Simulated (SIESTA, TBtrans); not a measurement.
# Green-function transport: 1 layer of Pt in V(100), on the host's in-plane sites, first of a series, part 2 of 4

Aim: the trend of the conductance over a series that starts from 1 layer of Pt in V(100), on the host's in-plane sites. The current runs along the third cell vector; the first and last atoms are layers of the leads.

SIESTA 5.4.2 and TBtrans 5.4.2; LDA, numerical atomic orbitals (DZP), PseudoDojo norm-conserving files converted to PSML; Green functions with half-infinite leads (the session's first sound run).

So far. Step 2 (One principal layer of the lead): SIESTA lists orbital radii in bohr. The longest on the lead's atoms, 7.30 bohr, is 3.86 Å, so two such orbitals overlap up to 7.72 Å; the nearest atoms of layers two apart are 10.68 Å apart. The projectors of the pseudopotentials let the Hamiltonian reach a little farther than the overlap. Step 3 (Self-consistent junction, 0 V, 18 atoms, case layers 1): This run is periodic; the leads' self-energies come in only at the next step.

### Step 4. T(E) at 0 V, 18 atoms, case layers 1

This step: LDA, numerical atomic orbitals (DZP), PseudoDojo norm-conserving files converted to PSML; Hamiltonian of the periodic cell between leads' self-energies (TBtrans 5.4.2).

With the Hamiltonian fixed, the transmission follows on an energy grid along the real axis; no further self-consistency is needed.

File TBT.fdf:

```
TS.Voltage 0 eV
TBT.HS DEV.TSHS
%block TBT.k
  18 0 0 0.0
  0 18 0 0.0
  0 0 1 0.0
%endblock TBT.k
%block TBT.Contour.line
  from -1.02 eV to 1.02 eV
  delta 0.04 eV
  method mid-rule
%endblock TBT.Contour.line
TBT.T.Bulk true
TBT.DOS.Gf true
TBT.T.Eig 0
TBT.Elecs.Eta 0.0001 eV
%include DEV.fdf
```

The run is started by

```
$ OMP_NUM_THREADS=1 mpirun -n 4 tbtrans TBT.fdf > s0.tbt0.out
```

What it wrote:

```text
[set-up: chosen lines alone; mixer, timer, moment and ruler lines and repeats of a warning are left out throughout]
                           *  WELCOME TO TBtrans  *
reinit: Reading from file TBT.fdf
reinit: System Label: DEV
tbt: Number of transport k-points = 164
tbt: Electronic temperature (reference)             =  300.0000 K
tbt: No applied bias
tbt:           >> Electrodes <<
tbt: >> Left
tbt:   Chemical shift                               =    0.000000 eV
tbt:   Electronic temperature                       =  300.000000 K
tbt:   Electrode self-energy imaginary Eta          =  0.1000E-03 eV
tbt: >> Right
tbt:   Chemical shift                               =    0.000000 eV
tbt:   Electronic temperature                       =  300.000000 K
tbt:   Electrode self-energy imaginary Eta          =  0.1000E-03 eV
ts:              >> TBtrans contour <<
 Left principal cell is perfect!
 Right principal cell is perfect!
Region (6): [A]-device
  [ 7 -- 12 ]
  [ 1 -- 6 ]
  [ 7 -- 10 ]
  [ 13 -- 18 ]
  [ 9 -- 12 ]
Region (3): [TRI] device region
tbt: [memory] sum of electrode and sparse: 9.733 MB
tbt: Estimated file size of DEV.TBT.nc: 11.017 MB
[...]
Currents (ensure entire Fermi function window):
Left -> Right, V [V] / I [A]:  0.00000     V /  0.00000     A
Left -> Right, V [V] / P [W]:  0.00000     V /  0.00000     W
```

Run time: 5.9 min. Hardware: 4 MPI ranks of Arm Neoverse V1, shared host; peak memory 0.21 GiB.

This step gave:

```yaml
transmission_at_the_fermi_level: 0.9437
open_channels_of_the_lead: 2.561
conductance: 0.9436 G₀
conductance_per_area: 8.18e14 S/m²
```

One spin. Table of transmission by energy, zero at the Fermi level:

energy (eV), transmission and a bar from the least value:
```
   -1.000      0.631 #########
   -0.920      0.666 ###########
   -0.880      0.696 #############
   -0.800      0.676 ############
   -0.720      0.639 ##########
   -0.640      0.718 ###############
   -0.600      0.633 ##########
   -0.520      0.631 #########
   -0.440      0.577 ######
   -0.360      0.682 ############
   -0.320      0.693 #############
   -0.240      0.850 ######################
   -0.160      0.915 ##########################
   -0.120      0.935 ###########################
   -0.040      0.925 ###########################
    0.000      0.944 ############################
    0.040      0.943 ############################
    0.080      0.983 ##############################
    0.120      0.969 #############################
    0.160      0.949 ############################
    0.240      0.853 ######################
    0.320      0.678 ############
    0.360      0.576 ######
    0.440      0.563 #####
    0.520      0.508 ##
    0.600      0.500 ##
    0.640      0.469 
    0.720      0.496 ##
    0.800      0.511 ##
    0.880      0.526 ###
    0.920      0.505 ##
    1.000      0.473
```

At the mean Fermi level; k in fractions of b1, b2. Transmission by k, the first 40 of 164 rows:

```tsv
k1	k2	weight	t
-0.4444	0	0.006173	2.698
-0.3889	0	0.006173	2.052
-0.3333	0	0.006173	1.431
-0.2778	0	0.006173	1.571
-0.2222	0	0.006173	1.894
-0.1667	0	0.006173	1.691
-0.1111	0	0.006173	0.8988
-0.05556	0	0.006173	0.0061
0	0	0.003086	0.2097
0.5	0	0.003086	2.736
-0.4444	0.05556	0.006173	2.172
-0.3889	0.05556	0.006173	1.683
-0.3333	0.05556	0.006173	1.402
-0.2778	0.05556	0.006173	1.204
-0.2222	0.05556	0.006173	1.314
-0.1667	0.05556	0.006173	1.159
-0.1111	0.05556	0.006173	0.6165
-0.05556	0.05556	0.006173	0.05512
0	0.05556	0.006173	0.0061
0.05556	0.05556	0.006173	0.05512
0.1111	0.05556	0.006173	0.6165
0.1667	0.05556	0.006173	1.159
0.2222	0.05556	0.006173	1.314
0.2778	0.05556	0.006173	1.204
0.3333	0.05556	0.006173	1.402
0.3889	0.05556	0.006173	1.683
0.4444	0.05556	0.006173	2.172
0.5	0.05556	0.006173	2.111
-0.4444	0.1111	0.006173	1.607
-0.3889	0.1111	0.006173	1.158
-0.3333	0.1111	0.006173	0.822
-0.2778	0.1111	0.006173	0.6828
-0.2222	0.1111	0.006173	0.8473
-0.1667	0.1111	0.006173	1.173
-0.1111	0.1111	0.006173	0.9434
-0.05556	0.1111	0.006173	0.6165
0	0.1111	0.006173	0.8988
0.05556	0.1111	0.006173	0.6165
0.1111	0.1111	0.006173	0.9434
0.1667	0.1111	0.006173	1.173
```

Mulliken DOS an atom, one spin over height of the atomic layer and energy from the Fermi level.

Values in states/eV, 22 rows by 6 columns, each cell a mean:
```
0.21 0.58 0.15 0.58 0.21 0.29
0.38 0.92 0.49 0.92 0.38 0.32
0.37 0.83 0.40 0.83 0.37 0.31
0.29 0.79 0.27 0.79 0.29 0.30
0.29 0.82 0.33 0.82 0.29 0.26
0.33 0.80 0.30 0.80 0.33 0.26
0.28 0.59 0.18 0.59 0.28 0.26
0.36 0.92 0.32 0.91 0.37 0.36
0.42 1.05 0.38 1.05 0.43 0.46
0.45 0.74 0.35 0.74 0.47 0.50
0.87 0.95 0.53 0.95 0.93 0.88
1.00 1.04 0.65 1.03 1.07 1.04
0.65 0.65 0.35 0.65 0.69 0.77
0.75 0.75 0.37 0.75 0.81 0.92
0.65 0.57 0.26 0.57 0.70 0.86
0.69 0.58 0.31 0.58 0.75 0.86
0.67 0.55 0.31 0.55 0.74 0.84
0.68 0.52 0.20 0.51 0.76 0.85
0.69 0.52 0.20 0.52 0.77 0.88
0.75 0.56 0.24 0.56 0.84 0.93
0.86 0.71 0.26 0.71 0.96 0.96
0.76 0.58 0.21 0.57 0.85 0.90
```
Columns: height of the atomic layer (Å) from 9.72 to 17.4; rows upwards: energy from the Fermi level (eV) from -1 to 1.

One spin. Table of open channels of the lead by energy, zero at the Fermi level:

```tsv
energy (eV)	open channels of the lead
-1.000	1.97
-0.920	1.97
-0.800	2.08
-0.720	2.21
-0.600	2.13
-0.520	2.40
-0.440	2.18
-0.320	2.56
-0.240	2.89
-0.160	2.89
-0.040	2.72
0.000	2.56
0.040	2.44
0.160	2.19
0.240	1.97
0.320	1.74
0.440	1.28
0.520	1.20
0.600	1.22
0.720	1.12
0.800	1.10
0.920	1.13
1.000	1.05
```

One spin; device region. Table of density of states, device by energy, zero at the Fermi level; read off at these points:

energy (eV), density of states, device (states/eV) and a bar from the least value:
```
   -1.000        4.4 ########
   -0.920        3.6 ######
   -0.880        5.3 ###########
   -0.800        4.1 #######
   -0.720        3.4 #####
   -0.600        3.4 #####
   -0.520        3.9 #######
   -0.440        4.0 #######
   -0.320        3.5 #####
   -0.240        4.7 #########
   -0.160        3.6 ######
   -0.080        5.4 ###########
   -0.040        3.2 #####
    0.000       11.9 ##############################
    0.040        3.3 #####
    0.160        3.3 #####
    0.240        4.0 #######
    0.320        3.4 #####
    0.440        2.1 #
    0.520        2.9 ####
    0.600        2.9 ####
    0.720        2.9 ####
    0.800        2.8 ###
    0.840        5.5 ###########
    0.920        1.6 
    1.000        2.6 ###
```

The conductance is 0.944 G0. By hand: With G0 = 2e²/h = 77.48 µS, G = 0.944 × 77.48 µS = 73.1 µS, a resistance of 13.7 kΩ a cell. Per area that is a resistance of 0.00122 Ω µm², or 0.773 fΩ m² once the contact resistance of the lead's 2.565 channels (thermal mean) is taken off.

### Step 5. Self-consistent junction, 0 V, 18 atoms, case layers 2

This step: LDA, numerical atomic orbitals (DZP), PseudoDojo norm-conserving files converted to PSML; periodic run of the junction (SIESTA 5.4.2).

System of this step: 2 layers of Pt in V(100), on the host's in-plane sites. The cell holds 18 atoms: 16 V and 2 Pt. Cell: a = 2.990 Å, b = 2.990 Å, c = 27.419 Å, α = 90.0°, β = 90.0°, γ = 90.0°. Regions: left electrode layer, 6 atoms (6 V); scattering region, 6 atoms (4 V and 2 Pt); right electrode layer, 6 atoms (6 V). The structure's axis is c.

Changed here: layers 2.

File DEV.fdf:

```
SystemLabel DEV
NumberOfAtoms 18
NumberOfSpecies 2
%block ChemicalSpeciesLabel
  1 23 V
  2 78 Pt
%endblock ChemicalSpeciesLabel
LatticeConstant 1.0 Ang
%block LatticeVectors
  2.990000 0.000000 0.000000
  0.000000 2.990000 0.000000
  0.000000 0.000000 27.419445
%endblock LatticeVectors
AtomicCoordinatesFormat Ang
%block AtomicCoordinatesAndAtomicSpecies
  0.000000 0.000000 0.747500 1
  1.495000 1.495000 2.242500 1
  0.000000 0.000000 3.737500 1
  1.495000 1.495000 5.232500 1
  0.000000 0.000000 6.727500 1
  1.495000 1.495000 8.222500 1
  0.000000 0.000000 9.717500 1
  1.495000 1.495000 11.212500 1
  0.000000 0.000000 12.834861 2
  1.495000 1.495000 14.584584 2
  0.000000 0.000000 16.206945 1
  1.495000 1.495000 17.701945 1
  0.000000 0.000000 19.196945 1
  1.495000 1.495000 20.691945 1
  0.000000 0.000000 22.186945 1
  1.495000 1.495000 23.681945 1
  0.000000 0.000000 25.176945 1
  1.495000 1.495000 26.671945 1
%endblock AtomicCoordinatesAndAtomicSpecies
XC.Functional LDA
XC.Authors PW92
PAO.BasisSize DZP
PAO.EnergyShift 0.01 Ry
PAO.SplitNorm 0.15
Mesh.Cutoff 300 Ry
ElectronicTemperature 300 K
Spin non-polarized
MaxSCFIterations 200
SCF.MustConverge true
SCF.DM.Tolerance 0.0001
SCF.H.Tolerance 0.001 eV
SCF.Mixer.Method Pulay
SCF.Mixer.Weight 0.05
SCF.Mixer.History 10
WriteMullikenPop 1
%block kgrid.MonkhorstPack
  10 0 0 0.0
  0 10 0 0.0
  0 0 2 0.0
%endblock kgrid.MonkhorstPack
%block TS.Elecs
  Left
  Right
%endblock TS.Elecs
%block TS.Elec.Left
  HS ELEC.TSHS
  DM-init bulk
  chemical-potential Left
  semi-inf-direction -A3
  electrode-position 1
  bulk true
  Eta 0.0001 eV
  Out-of-core true
  tbt.Out-of-core false
%endblock TS.Elec.Left
%block TS.Elec.Right
  HS ELEC.TSHS
  DM-init bulk
  chemical-potential Right
  semi-inf-direction +A3
  electrode-position end -1
  bulk true
  Eta 0.0001 eV
  Out-of-core true
  tbt.Out-of-core false
%endblock TS.Elec.Right
%block TS.ChemPots
  Left
  Right
%endblock TS.ChemPots
%block TS.ChemPot.Left
  mu V/2
  contour.eq
    begin
      C-Left
      T-Left
    end
%endblock TS.ChemPot.Left
%block TS.Contour.C-Left
  part circle
  from -120.0 eV + V/2 to -10 kT + V/2
  points 40
  method g-legendre
%endblock TS.Contour.C-Left
%block TS.Contour.T-Left
  part tail
  from prev to inf
  points 10
  method g-fermi
%endblock TS.Contour.T-Left
%block TS.ChemPot.Right
  mu -V/2
  contour.eq
    begin
      C-Right
      T-Right
    end
%endblock TS.ChemPot.Right
%block TS.Contour.C-Right
  part circle
  from -120.0 eV - V/2 to -10 kT - V/2
  points 40
  method g-legendre
%endblock TS.Contour.C-Right
%block TS.Contour.T-Right
  part tail
  from prev to inf
  points 10
  method g-fermi
%endblock TS.Contour.T-Right
TS.Elecs.Neglect.Principal true
TS.Contours.Eq.Pole 2.5 eV
%block TS.Contours.nEq
  neq
%endblock TS.Contours.nEq
%block TS.Contour.nEq.neq
  part line
  from -|V|/2 - 5 kT to |V|/2 + 5 kT
  delta 0.02 eV
  method mid-rule
%endblock TS.Contour.nEq.neq
Diag.ParallelOverK true
SaveElectrostaticPotential true
DM.UseSaveDM true
SolutionMethod diagon
TS.HS.Save true
```

The run is started by

```
$ OMP_NUM_THREADS=1 mpirun -n 4 siesta DEV.fdf > s1.scf0.out
```

What it wrote:

```text
[...]
initatomlists: Number of atoms, orbitals, and projectors:     18   342   352
siesta: k-grid: Number of k-points = 116
Attempting to read DM from file... Failed...
InitMesh: MESH = 32 x 32 x 288 = 294912
[...]
iscf     Eharris(eV)        E_KS(eV)     FreeEng(eV)     dDmax    Ef(eV) dHmax(eV)
[...]
scf:   30   -39214.069599   -39214.069584   -39214.139623  0.000234 -6.173660  0.004297
   scf:   31   -39214.069588   -39214.069587   -39214.139624  0.000087 -6.173865  0.004790
   scf:   32   -39214.069586   -39214.069587   -39214.139625  0.000059 -6.173992  0.001372
   scf:   33   -39214.069586   -39214.069586   -39214.139625  0.000018 -6.174005  0.000896
[...]
SCF Convergence by DM+H criterion
max |DM_out - DM_in|         :     0.0000181713
max |H_out - H_in|      (eV) :     0.0008955568
SCF cycle converged after 33 iterations
siesta:         Total =  -39214.069586
siesta:         Fermi =      -6.174005
Job completed
```

It took 3.6 min on 4 MPI ranks; peak memory 1 GiB.

Counted from each run's Fermi level, the end layer's on-site energies lie 0.0033 eV from those of the bulk electrode, a small step on average. The largest force on an atom between the electrode layers is 2.4 eV/Å, so this geometry lies well off its minimum at this level.

### Step 6. T(E) at 0 V, 18 atoms, case layers 2

This step: LDA, numerical atomic orbitals (DZP), PseudoDojo norm-conserving files converted to PSML; Hamiltonian of the periodic cell between leads' self-energies (TBtrans 5.4.2).

TBT.fdf is that of step 4.

The run is started by

```
$ OMP_NUM_THREADS=1 mpirun -n 4 tbtrans TBT.fdf > s1.tbt0.out
```

What it wrote:

```text
[set-up: chosen lines alone; mixer, timer, moment and ruler lines and repeats of a warning are left out throughout]
                           *  WELCOME TO TBtrans  *
reinit: Reading from file TBT.fdf
reinit: System Label: DEV
tbt: Number of transport k-points = 164
tbt: Electronic temperature (reference)             =  300.0000 K
tbt: No applied bias
tbt:           >> Electrodes <<
tbt: >> Left
tbt:   Chemical shift                               =    0.000000 eV
tbt:   Electronic temperature                       =  300.000000 K
[...]
tbt:   Electronic temperature                       =  300.000000 K
tbt:   Electrode self-energy imaginary Eta          =  0.1000E-03 eV
ts:              >> TBtrans contour <<
 Left principal cell is perfect!
 Right principal cell is perfect!
Region (6): [A]-device
  [ 7 -- 12 ]
  [ 1 -- 6 ]
  [ 7 -- 10 ]
  [ 13 -- 18 ]
  [ 9 -- 12 ]
Region (3): [TRI] device region
tbt: [memory] sum of electrode and sparse: 9.730 MB
tbt: Estimated file size of DEV.TBT.nc: 11.017 MB
[...]
Currents (ensure entire Fermi function window):
Left -> Right, V [V] / I [A]:  0.00000     V /  0.00000     A
Left -> Right, V [V] / P [W]:  0.00000     V /  0.00000     W
```

Elapsed: 5.8 min, on 4 MPI ranks; peak memory 0.25 GiB.

One spin. Table of transmission by energy, zero at the Fermi level:

energy (eV), transmission and a bar from the least value:
```
   -1.000      0.532 ############
   -0.920      0.571 ###############
   -0.880      0.525 ###########
   -0.800      0.505 ##########
   -0.720      0.494 #########
   -0.640      0.570 ###############
   -0.600      0.523 ###########
   -0.520      0.571 ###############
   -0.480      0.620 ##################
   -0.440      0.572 ###############
   -0.360      0.551 #############
   -0.320      0.503 #########
   -0.240      0.585 ################
   -0.160      0.652 #####################
   -0.120      0.687 ########################
   -0.040      0.768 ##############################
    0.000      0.764 ##############################
    0.040      0.671 ######################
    0.120      0.603 #################
    0.160      0.605 #################
    0.240      0.570 ###############
    0.320      0.533 ############
    0.360      0.496 #########
    0.440      0.411 ##
    0.520      0.396 #
    0.600      0.416 ###
    0.640      0.418 ###
    0.720      0.383 
    0.800      0.403 ##
    0.880      0.385 
    0.920      0.392 #
    1.000      0.401 #
```

The conductance is 0.726 G0, 23 % under that of the case layers 1. Per area that is a resistance of 0.00159 Ω µm², or 1.14 fΩ m² once the contact resistance of the lead's 2.565 channels (thermal mean) is taken off.

### Step 7. Self-consistent junction, 0 V, 20 atoms, case layers 3

This step: LDA, numerical atomic orbitals (DZP), PseudoDojo norm-conserving files converted to PSML; periodic run of the junction (SIESTA 5.4.2).

System of this step: 3 layers of Pt in V(100), on the host's in-plane sites. The cell holds 20 atoms: 17 V and 3 Pt. Its edges and angles: a = 2.990 Å, b = 2.990 Å, c = 30.664 Å, α = 90.0°, β = 90.0°, γ = 90.0°. Regions: left electrode layer, 6 atoms (6 V); scattering region, 8 atoms (5 V and 3 Pt); right electrode layer, 6 atoms (6 V). The structure's axis is c.

Changed here: layers 3.

Changes to DEV.fdf since step 5:

```diff
@@ -1,3 +1,3 @@
 SystemLabel DEV
-NumberOfAtoms 18
+NumberOfAtoms 20
 NumberOfSpecies 2
@@ -11,3 +11,3 @@
   0.000000 2.990000 0.000000
-  0.000000 0.000000 27.419445
+  0.000000 0.000000 30.664167
 %endblock LatticeVectors
@@ -25,10 +25,12 @@
   1.495000 1.495000 14.584584 2
-  0.000000 0.000000 16.206945 1
-  1.495000 1.495000 17.701945 1
-  0.000000 0.000000 19.196945 1
-  1.495000 1.495000 20.691945 1
-  0.000000 0.000000 22.186945 1
-  1.495000 1.495000 23.681945 1
-  0.000000 0.000000 25.176945 1
-  1.495000 1.495000 26.671945 1
+  0.000000 0.000000 16.334306 2
+  1.495000 1.495000 17.956667 1
+  0.000000 0.000000 19.451667 1
+  1.495000 1.495000 20.946667 1
+  0.000000 0.000000 22.441667 1
+  1.495000 1.495000 23.936667 1
+  0.000000 0.000000 25.431667 1
+  1.495000 1.495000 26.926667 1
+  0.000000 0.000000 28.421667 1
+  1.495000 1.495000 29.916667 1
 %endblock AtomicCoordinatesAndAtomicSpecies
```

The run is started by

```
$ OMP_NUM_THREADS=1 mpirun -n 4 siesta DEV.fdf > s2.scf0.out
```

What it wrote:

```text
[...]
initatomlists: Number of atoms, orbitals, and projectors:     20   380   402
siesta: k-grid: Number of k-points = 116
Attempting to read DM from file... Failed...
InitMesh: MESH = 32 x 32 x 320 = 327680
[...]
iscf     Eharris(eV)        E_KS(eV)     FreeEng(eV)     dDmax    Ef(eV) dHmax(eV)
[...]
scf:   41   -44775.547997   -44775.547997   -44775.621089  0.000090 -6.017104  0.001912
   scf:   42   -44775.547997   -44775.547997   -44775.621089  0.000046 -6.017122  0.001248
   scf:   43   -44775.547996   -44775.547996   -44775.621089  0.000015 -6.017155  0.001376
   scf:   44   -44775.547996   -44775.547996   -44775.621089  0.000049 -6.017166  0.000624
[...]
SCF Convergence by DM+H criterion
max |DM_out - DM_in|         :     0.0000486207
max |H_out - H_in|      (eV) :     0.0006242449
SCF cycle converged after 44 iterations
siesta:         Total =  -44775.547996
siesta:         Fermi =      -6.017166
Job completed
```

The job ended after 5.9 min (4 MPI ranks; peak memory 1.1 GiB).

Counted from each run's Fermi level, the end layer's on-site energies lie 0.0057 eV from those of the bulk electrode, a small step on average. The largest force on an atom between the electrode layers is 2.0 eV/Å, so this geometry lies well off its minimum at this level.

(Continued in part 3 of 4.)

[Logs are printed without paths, hosts, clocks, repeated set-up lines and the standing remarks that a program may print on its own settings, such as how far it seeks lower states.]

[Hosts, paths, dates, database ids (printed as entryN), source tags and the programs' standing remarks are cut or masked in the printed files.]

[The hand estimate by Mott's formula is printed only where it lies within 25 % of the full integral.]
